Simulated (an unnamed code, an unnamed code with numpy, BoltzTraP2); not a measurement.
## BaCaS2 (invented, CuAu-ordered zincblende type): Seebeck coefficient, 300 K against p-type doping, fitted and tested on a withheld row

System: BaCaS2 (invented, CuAu-ordered zincblende type), 1 Ca, 1 Ba and 2 S in the cell, space group P-4m2. Cell as run: a = 4.748, b = 4.748, c = 6.547 Å, angles 90.0, 90.0, 90.0°, 4 atoms. From the study “Band extrema and thermoelectric coefficients of BaCaS2 (invented, CuAu-ordered zincblende type)”.

Method: DFT PBE, scalar-relativistic, plane waves, PAW (unnamed code). Settings shared by all rows: cutoff 420 eV. Semilocal functionals usually give gaps that are too small, and light masses that are too light along with them. Spin–orbit coupling is left out, which can shift and split bands of the heavier elements. The structure was built on a prototype and is not known to exist; its stability against other structures was not tested.

Boltzmann transport in rigid bands with a constant relaxation time, without phonon drag. Mean of the diagonal.

Computed values, one withheld:

```tsv
p-type doping (cm⁻³)	Seebeck coefficient, 300 K (μV/K)
1.000e17	?
1.000e18	558.3
3.000e18	463.9
1.000e19	361.2
3.000e19	269.6
1.000e20	175.8
3.000e20	105.3
1.000e21	53.6
```

Q: Fit the rows given and predict the Seebeck coefficient, 300 K at p-type doping = 1.000e17 cm⁻³.

**Law.** For a non-degenerate semiconductor the Seebeck coefficient moves by (k/e) ln 10 = 198 μV/K for each decade of carriers, a straight line in log10 n. Only rows with |S| over 200 μV/K (a picked bound, near the onset of degeneracy) and past any maximum of |S| are used. In symbols, S = c0 + c1 log10 n, with Seebeck coefficient, 300 K in μV/K.

**Fit.** Least squares on 4 rows: the means are 18.7385 for log10 n and 413.25 for the value; the sums about the means are Sxx = 1.22753 and Sxy = -240.061. So c1 = Sxy/Sxx = -195.564 and c0 = 413.25 − c1 × 18.7385 = 4077.83.

```tsv
p-type doping (cm⁻³)	log10 n	computed	fit	computed − fit
1.000e18	18	558.3	557.68	0.62
3.000e18	18.477	463.9	464.39	-0.49
1.000e19	19	361.2	362.11	-0.91
3.000e19	19.477	269.6	268.83	0.77
```

The slope is -196 μV/K a decade, 99 % of the non-degenerate 198.

**Prediction.** At p-type doping = 1.000e17 cm⁻³, log10 n = 17, so the law predicts 753.24 μV/K. The computed value is 756.5 μV/K, 3.26 above the prediction (0.4 % of it). The row lies beyond the fitted rows, so this is an extrapolation. The miss is 4.5 times the rms residual of the fit, 0.72.

Measured cost of this study's runs, whether or not they are used above (unnamed code, PBE, BaCaS2, 4 atoms, cutoff 420 eV), all on 2 threads of Intel Xeon Platinum 8259CL at 2.50GHz (Skylake/Cascade Lake), shared host:

| run | k-mesh | dense mesh | runs | wall time |
| --- | --- | --- | --- | --- |
| SCF | 4×4×4 | – | 1 | 6.3 s |
| cell relaxation | 4×4×4 | – | 1 | 16 s |
| cell relaxation | 6×6×4 | – | 2 | 9.4 to 23 s each |
| SCF | 6×6×4 | – | 1 | 8.9 s |
| SCF, dense-mesh levels and bands, from a saved state | 6×6×4 | 12×12×10 | 1 | 24 s |
| SCF and states at listed k-points, from a saved state | 6×6×4 | – | 3 | 5.9 to 32 s each |

[Launcher and loader lines and one remark on files are left out of these logs.]

[Logs are printed without paths, hosts, clocks, repeated set-up lines and the standing remarks that a program may print on its own settings, such as how far it seeks lower states.]

[Hosts, paths, dates, database ids (printed as entryN), source tags and the programs' standing remarks are cut or masked in the printed files.]
